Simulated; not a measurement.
Records of electronic-structure calculations.

**Bismuthene bilayer (AA') in a perpendicular field**

The cell holds 4 atoms: 4 Bi. Cell: a = 4.206 Å, b = 4.206 Å, c = 25.166 Å, α = 90.0°, β = 90.0°, γ = 120.0°. Regions: layer 1: bismuthene, 2 atoms (2 Bi); layer 2: bismuthene, 2 atoms (2 Bi). Vacuum lies along c.

| Item | Value |
| --- | --- |
| method | plane-wave DFT, PBEsol-D3(BJ), built-in PAW (and 3 further levels or steps) |
| program | unnamed code |
| settings of one run | cutoff 420 eV, 12×12×1 k-mesh, smearing width 0.05 eV, 2 layers, stack bismuthene bilayer (AA') |
| cost | 10 runs, 8.4 min in all on 4 threads of Arm Neoverse V1, shared host (the runs of this entry) |
| notes | The program’s warnings: xc potential rough in thin density. Semilocal functionals give gaps that are too small, and excitons are not included. The field series itself is without spin-orbit coupling. |
| gap without field | 0.228 eV |
| ionisation energy, upper face | 3.97 eV |
| electron affinity, upper face | 3.74 eV |
| equivalent conductor thickness, atoms held | 9.85 Å |
| largest split over 2k that stays linear in k at 0 V/Å | 0 eV Å |
| largest split over 2k that stays linear in k at 0.3 V/Å | 0.259 eV Å |

The induced dipole equals that of a perfect conductor 9.85 Å thick, while the outer atoms lie 7.17 Å apart; an out-of-plane ε follows only once a thickness t is chosen, by 1 − 1/ε = 9.85 Å / t. The gap goes from 0.23 eV to 0.16 eV at 0.5 V/Å.

[Hosts, paths, dates, database ids (printed as entryN), source tags and the programs' standing remarks are cut or masked in the printed files.]

[Maps of the electrostatic potential energy from the program leave out the sawtooth potential of an applied field or a dipole correction, so their vacuum need not be flat; planar profiles and work functions include it.]
